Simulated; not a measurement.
# Thickness series of a ZrN/AlN/Mg junction, part 2 of 7

Wanted: T(E), the conductance and its decay constant for ZrN/AlN/Mg. The lower electrode is ZrN rock salt(111), the upper one Mg hcp(0001); the barrier is AlN wurtzite(0001) (whole bilayers). In the first transport cell, after relaxation, the nearest pair of electrode and barrier is N–Al at 2.61 Å, at a slant, at the lower face and Mg–N at 2.04 Å, along the normal, at the upper one. All share a net of side 3.191 Å, which strains the lower electrode by -1.9 %, the upper one by +0.0 % and the barrier by +1.9 %, against typed lattice constants near PBE's. The first steps treat the bulk electrodes alone.

PBE DFT, plane waves, PAW files (the session's first sound run).

So far. Step 2 (The strained electrode, 6 atoms, electrode ZrN rock …): Little changed from the start: no atom moved by 0.005 Å and no cell edge by 0.1 %.

### Step 4. Relaxing the interfaces

System of this step: ZrN/AlN/Mg. The cell holds 16 atoms: 2 Zr, 6 N, 4 Al and 4 Mg. Cell: a = 3.191 Å, b = 3.191 Å, c = 38.864 Å, α = 90.0°, β = 90.0°, γ = 120.0°. Vacuum lies along c.

Tunnelling depends exponentially on distance, so the interfaces are relaxed first. A short slab in vacuum serves: only the barrier and the layers next to it are taken over, and later cells can add or drop layers in the barrier's middle. The dipole correction removes the field that unlike faces would set up across the vacuum.

Contents of input.yaml:

```yaml
crystal:
  lattice:
    - [3.191, 0.0, 0.0]
    - [-1.5955, 2.7634870635, 0.0]
    - [0.0, 0.0, 38.86399855]
  atoms:
    - { symbol: Zr, position: [0.33333333, 0.66666667, 0.2058460349] }
    - { symbol: "N", position: [0.66666667, 0.33333333, 0.2404676743] }
    - { symbol: Zr, position: [0.0, 0.0, 0.2750893138] }
    - { symbol: "N", position: [0.33333333, 0.66666667, 0.3097109533] }
    - { symbol: "N", position: [0.66666667, 0.33333333, 0.3380147831] }
    - { symbol: Al, position: [0.0, 0.0, 0.3530487205] }
    - { symbol: "N", position: [0.0, 0.0, 0.4017179078] }
    - { symbol: Al, position: [0.66666667, 0.33333333, 0.4167518452] }
    - { symbol: "N", position: [0.66666667, 0.33333333, 0.4654210325] }
    - { symbol: Al, position: [0.0, 0.0, 0.4804549699] }
    - { symbol: "N", position: [0.0, 0.0, 0.5291241572] }
    - { symbol: Al, position: [0.66666667, 0.33333333, 0.5441580947] }
    - { symbol: Mg, position: [0.0, 0.0, 0.5938839985] }
    - { symbol: Mg, position: [0.66666667, 0.33333333, 0.6606406541] }
    - { symbol: Mg, position: [0.0, 0.0, 0.7273973096] }
    - { symbol: Mg, position: [0.66666667, 0.33333333, 0.7941539651] }
kpoints:
  mp_grid: { grid: [8, 8, 1] }
scf:
  occupations: { method: fermi_dirac, width: 0.1 }
  max_iter: 150
hamiltonian:
  xc: pbe
efield:
  axis: 3
  dipole_correction: true
relax:
  f_tol: 0.04
  max_steps: 60
output:
  forces: true
```

Run with:

```
$ dft run input.yaml --threads 4 --pin off --max-ram 12288MiB --backend cpu --events-out ev --progress --plain --runs-dir out
```

Numbers of over 12 decimals in the logs are rounded to 6 here.

What it wrote:

```text
[...]
Crystal: 16 atoms, lattice volume = 342.714 Å³
Basis set: ecut = 420 eV, 6789 PW (Γ), exchange–correlation on 48×48×540 points (8 copies of the dense FFT grid, shifted against one another)
Bands: 69, of which v1, the nominal top of the filled ones, is band 53 counted from 1 (52 counted from 0)
Symmetry: 6 space group operations
[...]
k-points: 10 of 64 (time reversal used)
[...]
SCF iter   1: F=—  HF=-20524.302301 eV  |F-HF|=—  |Δ(HF+E_count)|=         —  Δρ=2.27e-2  dr2=3.16e1  ethr=1.77e-3  p=0.090 e·Å  D=4.74e-2 V/Å  ΔV_dip=-1.84 eV  dr2_dipole=6.76e-1  V_vac-E_F(+/−)=3.69/5.53 eV  ⟨swp⟩=12.9  Hψ=4064  notcnv=0  defer=11
efield: sawtooth ramp at fractional position 0.9500 (placed from the atoms, in the widest stretch of the axis that holds none; the zero of the levels goes with the place), width 0.1000; the density the first Hamiltonian is built on has a dipole p = 0.090 e·Å; the dipole correction subtracts the counter field D = 4.74e-2 V/Å, which shifts the + side's vacuum level by -1.84 eV against the − side's; the planar-averaged density in the ramp window peaks in size at 1.2e-4 e/Å³
[...]
SCF iter   2: F=—  HF=-20523.869245 eV  |F-HF|=—  |Δ(HF+E_count)|=   4.33e-1  Δρ=9.25e-3  dr2=3.87e0  ethr=1.77e-3  p=0.033 e·Å  D=1.77e-2 V/Å  ΔV_dip=-0.69 eV  dr2_dipole=7.45e-1  V_vac-E_F(+/−)=3.76/4.44 eV  ⟨swp⟩=2.9  Hψ=945  notcnv=0  defer=28
[...]
SCF iter   9: F=-20523.834551 eV  HF=-20523.834566 eV  |F-HF|=1.54e-5  |Δ(HF+E_count)|=   4.34e-6  Δρ=4.04e-5  dr2=1.46e-5  ethr=3.77e-8  p=0.032 e·Å  D=1.70e-2 V/Å  ΔV_dip=-0.66 eV  dr2_dipole=3.00e-6  V_vac-E_F(+/−)=3.82/4.48 eV  ⟨swp⟩=4.4  Hψ=2089  notcnv=0
WARN: efield: at this solve's end the planar-averaged density reaches 2.29e-5 e/Å³ inside the ramp window [0.9243, 0.0757] (bound 1e-5 e/Å³); the window's nearer edge stands 5.06 Å from this solve's nearest atom along the axis. Its work functions, free energy, forces, stress, dipole, levels and responses can be off, and this figure does not tell by how much. A short vacuum, a low `basis.ecutwfc` or `basis.ecutrho_ratio` and negative occupations (`scf.occupations.method`) can put density there. See the manual's quickstart, § The vacuum guard
SCF 1 converged in 9 iterations: F = -20523.834551 eV  dr2 = 1.46e-5
[...]
relax step   1: F+E_penalty+E_count = -20523.83455071 eV  Δ(F+E_penalty+E_count) = +0.000e0 eV  max|allowed force component| = 5.043e0 eV/Å  Δτ_max = 0.0000 Å  (9 SCF iters, dr2 threshold 4.00e-5 eV, accepted)
[...]
SCF iter   1: F=—  HF=-20526.120133 eV  |F-HF|=—  |Δ(HF+E_count)|=         —  Δρ=1.85e-2  dr2=2.03e1  ethr=3.10e-3  p=0.032 e·Å  D=1.70e-2 V/Å  ΔV_dip=-0.66 eV  dr2_dipole=3.76e0  V_vac-E_F(+/−)=4.04/4.70 eV  ⟨swp⟩=4.0  Hψ=1663  notcnv=0  defer=15
efield: sawtooth ramp at fractional position 0.9500 (handed on by an earlier solve), width 0.1000; the density the first Hamiltonian is built on has a dipole p = 0.032 e·Å; the dipole correction subtracts the counter field D = 1.70e-2 V/Å, which shifts the + side's vacuum level by -0.66 eV against the − side's; the planar-averaged density in the ramp window peaks in size at 2.1e-5 e/Å³
[...]
SCF iter   2: F=—  HF=-20525.811147 eV  |F-HF|=—  |Δ(HF+E_count)|=   3.09e-1  Δρ=1.55e-2  dr2=3.35e0  ethr=3.10e-3  p=0.033 e·Å  D=1.74e-2 V/Å  ΔV_dip=-0.68 eV  dr2_dipole=5.75e-1  V_vac-E_F(+/−)=3.77/4.44 eV  ⟨swp⟩=2.0  Hψ=1175  notcnv=0  defer=27
[...]
SCF iter   8: F=-20525.692983 eV  HF=-20525.692993 eV  |F-HF|=1.00e-5  |Δ(HF+E_count)|=   8.06e-6  Δρ=4.74e-5  dr2=1.47e-5  ethr=9.43e-8  p=0.037 e·Å  D=1.93e-2 V/Å  ΔV_dip=-0.75 eV  dr2_dipole=1.56e-6  V_vac-E_F(+/−)=3.82/4.57 eV  ⟨swp⟩=3.0  Hψ=2367  notcnv=0
[...]
SCF 2 converged in 8 iterations: F = -20525.692983 eV  dr2 = 1.47e-5
relax step   2: F+E_penalty+E_count = -20525.69298339 eV  Δ(F+E_penalty+E_count) = -1.858e0 eV  max|allowed force component| = 4.653e0 eV/Å  Δτ_max = 0.1949 Å  (8 SCF iters, dr2 threshold 1.00e-4 eV, accepted)
SCF iter   1: F=—  HF=-20527.318490 eV  |F-HF|=—  |Δ(HF+E_count)|=         —  Δρ=1.71e-2  dr2=8.74e0  ethr=3.10e-3  p=0.037 e·Å  D=1.93e-2 V/Å  ΔV_dip=-0.75 eV  dr2_dipole=3.83e-1  V_vac-E_F(+/−)=3.94/4.69 eV  ⟨swp⟩=4.0  Hψ=1665  notcnv=0  defer=11
[...]
SCF iter   7: F=-20527.020101 eV  HF=-20527.020110 eV  |F-HF|=9.17e-6  |Δ(HF+E_count)|=   5.93e-7  Δρ=5.86e-5  dr2=1.92e-5  ethr=8.24e-8  p=0.040 e·Å  D=2.10e-2 V/Å  ΔV_dip=-0.82 eV  dr2_dipole=7.02e-7  V_vac-E_F(+/−)=3.81/4.63 eV  ⟨swp⟩=3.7  Hψ=1656  notcnv=0
[...]
SCF 3 converged in 7 iterations: F = -20527.020101 eV  dr2 = 1.92e-5
relax step   3: F+E_penalty+E_count = -20527.02010070 eV  Δ(F+E_penalty+E_count) = -1.327e0 eV  max|allowed force component| = 1.644e0 eV/Å  Δτ_max = 0.1949 Å  (7 SCF iters, dr2 threshold 1.00e-4 eV, accepted)
[... from here on, the SCF cycles and remarks between the steps are left out ...]
relax step   4: F+E_penalty+E_count = -20527.63057096 eV  Δ(F+E_penalty+E_count) = -6.105e-1 eV  max|allowed force component| = 9.432e-1 eV/Å  Δτ_max = 0.2000 Å  (7 SCF iters, dr2 threshold 1.00e-4 eV, accepted)
relax step   5: F+E_penalty+E_count = -20528.03985222 eV  Δ(F+E_penalty+E_count) = -4.093e-1 eV  max|allowed force component| = 5.250e-1 eV/Å  Δτ_max = 0.1986 Å  (7 SCF iters, dr2 threshold 1.00e-4 eV, accepted)
relax step   6: F+E_penalty+E_count = -20528.20054188 eV  Δ(F+E_penalty+E_count) = -1.607e-1 eV  max|allowed force component| = 4.932e-1 eV/Å  Δτ_max = 0.2000 Å  (7 SCF iters, dr2 threshold 8.54e-5 eV, accepted)
relax step   7: F+E_penalty+E_count = -20528.35834215 eV  Δ(F+E_penalty+E_count) = -1.578e-1 eV  max|allowed force component| = 4.346e-1 eV/Å  Δτ_max = 0.1945 Å  (7 SCF iters, dr2 threshold 7.54e-5 eV, accepted)
relax step   8: F+E_penalty+E_count = -20528.50502873 eV  Δ(F+E_penalty+E_count) = -1.467e-1 eV  max|allowed force component| = 7.883e-1 eV/Å  Δτ_max = 0.1939 Å  (7 SCF iters, dr2 threshold 1.00e-4 eV, accepted)
relax step   9: F+E_penalty+E_count = -20528.72068829 eV  Δ(F+E_penalty+E_count) = -2.157e-1 eV  max|allowed force component| = 1.302e0 eV/Å  Δτ_max = 0.1975 Å  (8 SCF iters, dr2 threshold 1.00e-4 eV, accepted)
relax step  10: F+E_penalty+E_count = -20528.83124331 eV  Δ(F+E_penalty+E_count) = -1.106e-1 eV  max|allowed force component| = 2.065e0 eV/Å  Δτ_max = 0.1947 Å  (9 SCF iters, dr2 threshold 1.00e-4 eV, accepted)
relax step  11: F+E_penalty+E_count = -20529.06480021 eV  Δ(F+E_penalty+E_count) = -2.336e-1 eV  max|allowed force component| = 5.934e-1 eV/Å  Δτ_max = 0.1278 Å  (9 SCF iters, dr2 threshold 1.00e-4 eV, accepted)
relax step  12: F+E_penalty+E_count = -20529.12323740 eV  Δ(F+E_penalty+E_count) = -5.844e-2 eV  max|allowed force component| = 5.909e-1 eV/Å  Δτ_max = 0.1651 Å  (9 SCF iters, dr2 threshold 2.91e-5 eV, accepted)
relax step  13: F+E_penalty+E_count = -20529.18520515 eV  Δ(F+E_penalty+E_count) = -6.197e-2 eV  max|allowed force component| = 4.481e-1 eV/Å  Δτ_max = 0.1598 Å  (9 SCF iters, dr2 threshold 2.88e-5 eV, accepted)
relax step  14: F+E_penalty+E_count = -20529.28987885 eV  Δ(F+E_penalty+E_count) = -1.047e-1 eV  max|allowed force component| = 4.068e-1 eV/Å  Δτ_max = 0.1981 Å  (9 SCF iters, dr2 threshold 1.00e-4 eV, accepted)
relax step  15: F+E_penalty+E_count = -20529.46374279 eV  Δ(F+E_penalty+E_count) = -1.739e-1 eV  max|allowed force component| = 6.495e-1 eV/Å  Δτ_max = 0.1948 Å  (9 SCF iters, dr2 threshold 9.52e-5 eV, accepted)
relax step  16: F+E_penalty+E_count = -20529.80807932 eV  Δ(F+E_penalty+E_count) = -3.443e-1 eV  max|allowed force component| = 9.974e-1 eV/Å  Δτ_max = 0.1973 Å  (8 SCF iters, dr2 threshold 1.00e-4 eV, accepted)
relax step  17: F+E_penalty+E_count = -20530.24916557 eV  Δ(F+E_penalty+E_count) = -4.411e-1 eV  max|allowed force component| = 9.571e-1 eV/Å  Δτ_max = 0.1945 Å  (7 SCF iters, dr2 threshold 1.00e-4 eV, accepted)
relax step  18: F+E_penalty+E_count = -20530.60241129 eV  Δ(F+E_penalty+E_count) = -3.532e-1 eV  max|allowed force component| = 8.026e-1 eV/Å  Δτ_max = 0.1947 Å  (7 SCF iters, dr2 threshold 1.00e-4 eV, accepted)
relax step  19: F+E_penalty+E_count = -20530.59473007 eV  Δ(F+E_penalty+E_count) = +7.681e-3 eV  max|allowed force component| = 1.722e0 eV/Å  Δτ_max = 0.1994 Å  (7 SCF iters, dr2 threshold 1.00e-4 eV, rejected (line search))
relax step  20: F+E_penalty+E_count = -20530.73858900 eV  Δ(F+E_penalty+E_count) = -1.362e-1 eV  max|allowed force component| = 4.905e-1 eV/Å  Δτ_max = 0.0971 Å  (10 SCF iters, accepted)
relax step  21: F+E_penalty+E_count = -20530.76321398 eV  Δ(F+E_penalty+E_count) = -2.462e-2 eV  max|allowed force component| = 2.135e-1 eV/Å  Δτ_max = 0.0710 Å  (6 SCF iters, dr2 threshold 8.99e-5 eV, accepted)
relax step  22: F+E_penalty+E_count = -20530.76566770 eV  Δ(F+E_penalty+E_count) = -2.454e-3 eV  max|allowed force component| = 1.153e-1 eV/Å  Δτ_max = 0.0298 Å  (7 SCF iters, dr2 threshold 8.63e-6 eV, accepted)
relax step  23: F+E_penalty+E_count = -20530.76725876 eV  Δ(F+E_penalty+E_count) = -1.591e-3 eV  max|allowed force component| = 2.270e-2 eV/Å  Δτ_max = 0.0132 Å  (6 SCF iters, dr2 threshold 2.52e-6 eV, accepted)
[...]
SCF iter   4: F=-20530.767259 eV  HF=-20530.767259 eV  |F-HF|=4.44e-8  |Δ(HF+E_count)|=   4.98e-9  Δρ=1.68e-6  dr2=4.89e-8  ethr=9.43e-11  p=0.041 e·Å  D=2.16e-2 V/Å  ΔV_dip=-0.84 eV  dr2_dipole=1.07e-8  V_vac-E_F(+/−)=3.66/4.50 eV  ⟨swp⟩=4.9  Hψ=2054  notcnv=0
[...]
SCF 24 converged in 4 iterations: F = -20530.767259 eV  dr2 = 4.89e-8
relax step  24: F+E_penalty+E_count = -20530.76725918 eV  Δ(F+E_penalty+E_count) = -4.232e-7 eV  max|allowed force component| = 2.277e-2 eV/Å  Δτ_max = 0.0000 Å  (4 SCF iters, accepted)
SCF converged after 4 iterations
Free energy (F): -20530.767259 eV
[...]
Internal energy: -20530.619743 eV  (E = F + TS)
E sigma→0 (E₀):  -20530.693501 eV
Entropy (-TS):   -0.147516 eV (-9.220 meV/atom)
Fermi energy:    4.481610 eV
Dipole field:    D = 0.021491 V/Å  (p = 0.040702 e·Å, saw-weighted, corrected)
Work function:   Φ+ = 3.6625 eV   Φ− = 4.4979 eV
Levels:          The Fermi level and band energies are counted from a zero that moves with the ramp; work functions are not
Vacuum region:   at the solve's end the planar-averaged density reaches 2.84e-5 e/Å³ inside the ramp window [0.9148, 0.0662] (bound 1e-5 e/Å³)
[...]
--- Forces (eV/Å), atoms counted from 1 ---
  atom   1  Zr     0.00000000     0.00000000    -0.00215090
  atom   2  N     -0.00000000     0.00000000     0.00439818
  atom   3  Zr     0.00000000     0.00000000    -0.00712648
  atom   4  N     -0.00000000     0.00000000     0.00232937
  atom   5  N      0.00000000     0.00000000     0.00763282
  atom   6  Al     0.00000000     0.00000000    -0.00427031
  atom   7  N      0.00000000     0.00000000    -0.01983651
  atom   8  Al    -0.00000000     0.00000000     0.00411934
  atom   9  N     -0.00000000     0.00000000     0.00229310
  atom  10  Al     0.00000000     0.00000000     0.00861931
  atom  11  N      0.00000000     0.00000000     0.00533796
  atom  12  Al     0.00000000     0.00000000     0.02047346
  atom  13  Mg     0.00000000     0.00000000    -0.02276828
  atom  14  Mg     0.00000000     0.00000000     0.00245832
  atom  15  Mg     0.00000000     0.00000000    -0.00273896
  atom  16  Mg     0.00000000     0.00000000     0.00128082
  max |Σ_I F_I| component: 5.12e-5 eV/Å
--- Relaxed structure (24 steps of the walk, 23 accepted, 0 SCFs on fresh bases) ---
  F+E_penalty+E_count = -20530.76725918 eV   max|allowed force component| = 2.277e-2 eV/Å
  atoms:
    - { symbol: Zr, position: [0.333333, 0.666667, 0.194698] }
    - { symbol: N, position: [0.666667, 0.333333, 0.228585] }
    - { symbol: Zr, position: [2.6165412291453405e-17, -6.707597433550482e-17, 0.264595] }
    - { symbol: N, position: [0.333333, 0.666667, 0.294272] }
    - { symbol: N, position: [0.666667, 0.333333, 0.356784] }
    - { symbol: Al, position: [2.6165412291453405e-17, -6.707597433550482e-17, 0.341740] }
    - { symbol: N, position: [2.6165412291453405e-17, -6.707597433550482e-17, 0.420795] }
    - { symbol: Al, position: [0.666667, 0.333333, 0.405958] }
    - { symbol: N, position: [0.666667, 0.333333, 0.484645] }
    - { symbol: Al, position: [2.6165412291453405e-17, -6.707597433550482e-17, 0.469947] }
    - { symbol: N, position: [2.6165412291453405e-17, -6.707597433550482e-17, 0.548456] }
    - { symbol: Al, position: [0.666667, 0.333333, 0.533864] }
    - { symbol: Mg, position: [2.6165412291453405e-17, -6.707597433550482e-17, 0.601053] }
    - { symbol: Mg, position: [0.666667, 0.333333, 0.664730] }
    - { symbol: Mg, position: [2.6165412291453405e-17, -6.707597433550482e-17, 0.729634] }
    - { symbol: Mg, position: [0.666667, 0.333333, 0.796127] }
```

Run time: 2.1 min. Hardware: 4 threads of Arm Neoverse V1, shared host; peak memory 0.88 GiB.

The steps of the relaxation (22 of 24):

```
step  energy less that of the first step (eV)  largest force component (eV/Å)
   1                                   0.0000                          5.0431
   2                                  -1.8584                          4.6533
   3                                  -3.1855                          1.6443
   4                                  -3.7960                          0.9432
   5                                  -4.2053                          0.5250
   6                                  -4.3660                          0.4932
   8                                  -4.6705                          0.7883
   9                                  -4.8861                          1.3023
  10                                  -4.9967                          2.0646
  11                                  -5.2302                          0.5934
  12                                  -5.2887                          0.5909
  13                                  -5.3507                          0.4481
  14                                  -5.4553                          0.4068
  15                                  -5.6292                          0.6495
  16                                  -5.9735                          0.9974
  17                                  -6.4146                          0.9571
  19                                  -6.7602                          1.7215
  20                                  -6.9040                          0.4905
  21                                  -6.9287                          0.2135
  22                                  -6.9311                          0.1153
  23                                  -6.9327                          0.0227
  24                                  -6.9327                          0.0228
```

Relaxation step 19 was tried and not accepted.

The run keeps the 6 symmetry operations that it works with, so distortions that break them were not tested.

The atoms that moved most (Å):

```
atom     dx     dy      dz  length
 N11  0.000  0.000   0.751   0.751
  N9  0.000  0.000   0.747   0.747
  N7  0.000  0.000   0.741   0.741
  N5  0.000  0.000   0.729   0.729
  N4  0.000  0.000  -0.600   0.600
  N2  0.000  0.000  -0.462   0.462
 Al6  0.000  0.000  -0.440   0.440
 Zr1  0.000  0.000  -0.433   0.433
```

The relaxed structure:

```cif
data_structure
_symmetry_space_group_name_H-M 'P 1'
_symmetry_Int_Tables_number 1
_cell_length_a 3.1910
_cell_length_b 3.1910
_cell_length_c 38.8640
_cell_angle_alpha 90.000
_cell_angle_beta 90.000
_cell_angle_gamma 120.000
_cell_volume 342.71
loop_
_atom_site_label
_atom_site_type_symbol
_atom_site_fract_x
_atom_site_fract_y
_atom_site_fract_z
_atom_site_occupancy
Zr1 Zr 0.33333 0.66667 0.19470 1
N2 N 0.66667 0.33333 0.22858 1
Zr3 Zr 0.00000 0.00000 0.26459 1
N4 N 0.33333 0.66667 0.29427 1
N5 N 0.66667 0.33333 0.35678 1
Al6 Al 0.00000 0.00000 0.34174 1
N7 N 0.00000 0.00000 0.42080 1
Al8 Al 0.66667 0.33333 0.40596 1
N9 N 0.66667 0.33333 0.48464 1
Al10 Al 0.00000 0.00000 0.46995 1
N11 N 0.00000 0.00000 0.54846 1
Al12 Al 0.66667 0.33333 0.53386 1
Mg13 Mg 0.00000 0.00000 0.60105 1
Mg14 Mg 0.66667 0.33333 0.66473 1
Mg15 Mg 0.00000 0.00000 0.72963 1
Mg16 Mg 0.66667 0.33333 0.79613 1
```

Numbers from this step:

- free energy: -20530.7673 eV
- Fermi energy: 4.482 eV

The largest force component on a free atom ends at 0.023 eV/Å. At one or more of this run's solves the program warned of density in the dipole ramp over its bound, where dipole, forces and levels can be off.

(Continued in part 3 of 7.)

[Logs are printed without paths, hosts, clocks, repeated set-up lines and the standing remarks that a program may print on its own settings, such as how far it seeks lower states.]

[Hosts, paths, dates, database ids (printed as entryN), source tags and the programs' standing remarks are cut or masked in the printed files.]
